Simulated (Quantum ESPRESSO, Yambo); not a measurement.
# SnS2 (1T monolayer): G0W0 on several meshes in Yambo, part 2 of 2

Aim: the GW shift of SnS2 (1T monolayer) against the k mesh.

Quantum ESPRESSO 7.5 and Yambo 5.3.0; PBE and many-body steps on it, plane waves. Known limits of the many-body steps: not at the basis limit; exchange with frozen shells missing; no spin-orbit coupling.

So far. Step 4 (6×6×1): The gap on the mesh goes from 1.56 eV to 2.86 eV, a correction of +1.30 eV. Step 5 (Empty states on the mesh, 9×9×1 mesh, 123 bands): On this mesh the gap is 1.620 eV.

**6. Conversion and set-up**

This step: Yambo 5.3.0; conversion and set-up on PBE, plane waves, norm-conserving pseudopotentials.

Run with:

```sh
(cd o/x.save; p2y > p2y.log; mv SAVE ../..); yambo > setup.log
```

The program printed:

```text
 Yambo, version 5.3.0

 [02] CORE Variables Setup
 =========================

  [02.01] Unit cells
  ==================

  Cell kind             :  HCP
  Atoms in the cell     :  Sn  S
  number of Sn atoms    :  1
  number of S  atoms    :  2

  List of atomic masses
  Mass of Sn    :  118.7100
  Mass of S     :  32.06000

  List of atomic coordinates    : [cc]
  Sn1       :   0.00000   0.00000  14.17295  order 1
  S1       : -0.16110E-09   4.0423       16.970      order 2
  S2       :   3.50073   2.02115  11.37565  order 3

[...]
K/Q-points units:
 rlu = crystal or reduced units; cc = cartesian coordinates; iku = interal k-units

 Q [ 1]         [rlu]:  0.000000  0.000000  0.000000
 Q [ 2]         [rlu]: -0.14021E-16  0.11111       0.0000
 Q [ 3]         [rlu]: -0.28042E-16  0.22222       0.0000
[...]
Q [ 8]         [rlu]:  0.111111  0.333333  0.000000
 Q [ 9]         [rlu]:  0.111111  0.444444  0.000000
 Q [10]         [rlu]:  0.222222  0.222222  0.000000
 Q [11]         [rlu]:  0.222222  0.333333  0.000000
 Q [12]         [rlu]:  0.333333  0.333333  0.000000

  [03.01] X indexes
  =================

   [03.01.01] Sigma indexes
   ========================

 [06] Game Over & Game summary
```

**7. 9×9×1**

This step: G0W0 on PBE, plane waves, norm-conserving pseudopotentials.

gw11.in reads:

```
HF_and_locXC
gw0
dyson
ppa
em1d
rim_cut
rim_w
RandQpts= 3000000
RandGvec= 100 RL
CUTGeo= "slab z"
RandGvecW= 9 RL
EXXRLvcs= 64 Ry
VXCRLvcs= 256 Ry
Chimod= "HARTREE"
% BndsRnXp
 1 | 123 |
%
NGsBlkXp= 9.5 Ry
% LongDrXp
 1 | 1 | 0 |
%
% GbndRnge
 1 | 123 |
%
DysSolver= "n"
ExtendOut
PPAPntXp= 27.21138 eV
% QPkrange
 2 | 2 | 12 | 15 |
 5 | 5 | 12 | 15 |
 1 | 1 | 12 | 15 |
%
```

Run with:

```sh
OMP_NUM_THREADS=1 mpirun -n 4 yambo -F gw11.in -J gw11 -C gw11 > gw11.log
```

The program printed:

```text
 Yambo, version 5.3.0

 [02] CORE Variables Setup
 =========================

  [... cell, symmetries and grids as in the set-up ...]

  [02.05] Energies & Occupations
  ==============================

  [X] === General ===
  [X] Electronic Temperature                        :  0.000000  0.000000 [eV K]
  [X] Bosonic    Temperature                        :  0.000000  0.000000 [eV K]
  [X] Finite Temperature mode                       : no
  [X] El. density                                   :  0.14580E+24 [cm-3]
  [X] Fermi Level                                   : -1.771789 [eV]

  [X] === Gaps and Widths ===
  [X] Conduction Band Min                           :  1.619572 [eV]
  [X] Valence Band Max                              :  0.000000 [eV]
  [X] Filled Bands                                  :  13
  [X] Empty Bands                                   :   14  123
  [X] Direct Gap                                    :  1.838076 [eV]
  [X] Direct Gap localized at k                     :   5
  [X] Indirect Gap                                  :  1.619572 [eV]
  [X] Indirect Gap between kpts                     :   2   5
  [X] Last valence band width                       :  0.555192 [eV]
  [X] 1st conduction band width                     :  1.294831 [eV]

 [03] Transferred momenta grid and indexing
 ==========================================

 IBZ Q-points                                      :  12
 BZ  Q-points                                      :   81

 K/Q-points units:
 rlu = crystal or reduced units; cc = cartesian coordinates; iku = interal k-units

 Q [ 1]         [rlu]:  0.000000  0.000000  0.000000
 Q [ 2]         [rlu]: -0.14021E-16  0.11111       0.0000
 Q [ 3]         [rlu]: -0.28042E-16  0.22222       0.0000
[...]
< -Wc [Q = 1] > 0.184770E-1 0.186860E-4 * < -Wc [Q = 2] > 0.004667 0.004577
   < -Wc [Q = 3] > 0.001100 0.001087 * < -Wc [Q = 4] > 0.415246E-3 0.411805E-3
   < -Wc [Q = 5] > 0.199019E-3 0.197882E-3 * < -Wc [Q = 6] > 0.001525 0.001507
   < -Wc [Q = 7] > 0.569234E-3 0.564503E-3 * < -Wc [Q = 8] > 0.262484E-3 0.261051E-3
   < -Wc [Q = 9] > 0.139865E-3 0.139331E-3 * < -Wc [Q = 10] > 0.292834E-3 0.291388E-3
   < -Wc [Q = 11] > 0.161801E-3 0.161300E-3 * < -Wc [Q = 12] > 0.101126E-3 0.100913E-3

  Comparison between head Wc = W - v averages: < Wc > [au] RIM-W/RIM

   < -Wc [G = 1,G`=0] > 0.184770E-1 0.186860E-4 * < -Wc [G = 2,G`=0] >-0.862568E-3  0.00000
   < -Wc [G = 3,G`=0] >-0.862535E-3  0.00000 * < -Wc [G = 4,G`=0] >-0.583278E-5  0.00000
   < -Wc [G = 5,G`=0] >-0.583586E-5  0.00000 * < -Wc [G = 6,G`=0] > 0.744383E-4  0.00000
   < -Wc [G = 7,G`=0] > 0.744444E-4  0.00000 * < -Wc [G = 8,G`=0] >-0.100913E-4  0.00000
   < -Wc [G = 9,G`=0] >-0.100917E-4  0.00000

 [10] G0W0 (W PPA)
 =================

 [  GW  ] Bands range     :    1  123
 [GW/PPA] G damping       :  0.100000 [eV]

 QP @ state[ 1 ] K range:  1  2
 QP @ state[ 1 ] b range:  12  15
 QP @ state[ 2 ] K range:   5   5
 QP @ state[ 2 ] b range:  12  15

  Sc/G bands                                       :    1  123
  Sc/G damping                                     :  0.100000 ev
  Sc bands terminator                              : no
  Sx RL components                                 :  10399

  QP @ state[ 1 ] K range                          :  1  2
  QP @ state[ 1 ] b range                          :  12  15
  QP @ state[ 2 ] K range                          :   5   5
  QP @ state[ 2 ] b range                          :  12  15
  GF energies kind                                 : Perdew, Burke & Ernzerhof(X)+Perdew, Burke & Ernzerhof(C)
  GF WF`s kind                                     : Perdew, Burke & Ernzerhof(X)+Perdew, Burke & Ernzerhof(C)
  Xs energies kind                                 : Perdew, Burke & Ernzerhof(X)+Perdew, Burke & Ernzerhof(C)
  Xs WF`s kind                                     : Perdew, Burke & Ernzerhof(X)+Perdew, Burke & Ernzerhof(C)

 [14] Game Over & Game summary
```

Numbers from this step:

```
G0W0 gap on the points computed              : 2.908 eV
starting gap on the mesh                     : 1.620 eV
k of the valence top                         : 0, 0.1111, 0
k of the conduction bottom                   : 0, 0.4444, 0
least direct G0W0 gap on the computed points : 3.161 eV
Z at the valence top                         : 0.7592
Z at the conduction bottom                   : 0.7862
```

Against G0W0 in Yambo (6×6×1 mesh, 123 bands, screening to 129.3 eV, Godby-Needs plasmon pole), the gap moves by +0.049 eV.

**8. Side by side**

| run | mesh | bands | screening cutoff (eV) | DFT gap (eV) | gap on the mesh (eV) | direct (eV) |
| --- | --- | --- | --- | --- | --- | --- |
| 6×6×1 | 6×6×1 | 123 | 129.3 | 1.555 | 2.859 | 3.120 |
| 9×9×1 | 9×9×1 | 123 | 129.3 | 1.620 | 2.908 | 3.161 |

**9. What came out**

- 6×6×1: 2.859 eV
- 9×9×1: 2.908 eV
- known limits: not at the basis limit; exchange with frozen shells missing; no spin-orbit coupling

What this shows: 9×9×1: +0.049 eV against 6×6×1, +0.064 eV of it in the start. Bands and cutoff are finite, so the gap is not at the basis limit. The miss can reach some tenths of an eV and take either sign; the mesh is an error of its own. In the G0W0 runs levels were corrected at 3 k points alone, so a gap called «on the mesh» is the least over those, and an edge elsewhere would be missed. The norm-conserving file of at least one element keeps a d shell over frozen s and p shells of the same row. Exchange with those shells is missing from the self-energy, an error of 0.3 to 0.9 eV in cases checked, whose sign depends on which edge lies on those atoms. The many-body steps are scalar-relativistic: spin-orbit coupling is not in them.

[Paths, hosts, dates, memory and timing lines, banners, echoed tables and standing remarks are left out of the program output.]

[Logs are printed without paths, hosts, clocks, repeated set-up lines and the standing remarks that a program may print on its own settings, such as how far it seeks lower states.]

[Runs of the session that timed out or met a known fault of the program may be left out.]

[Hosts, paths, dates, database ids (printed as entryN), source tags and the programs' standing remarks are cut or masked in the printed files.]
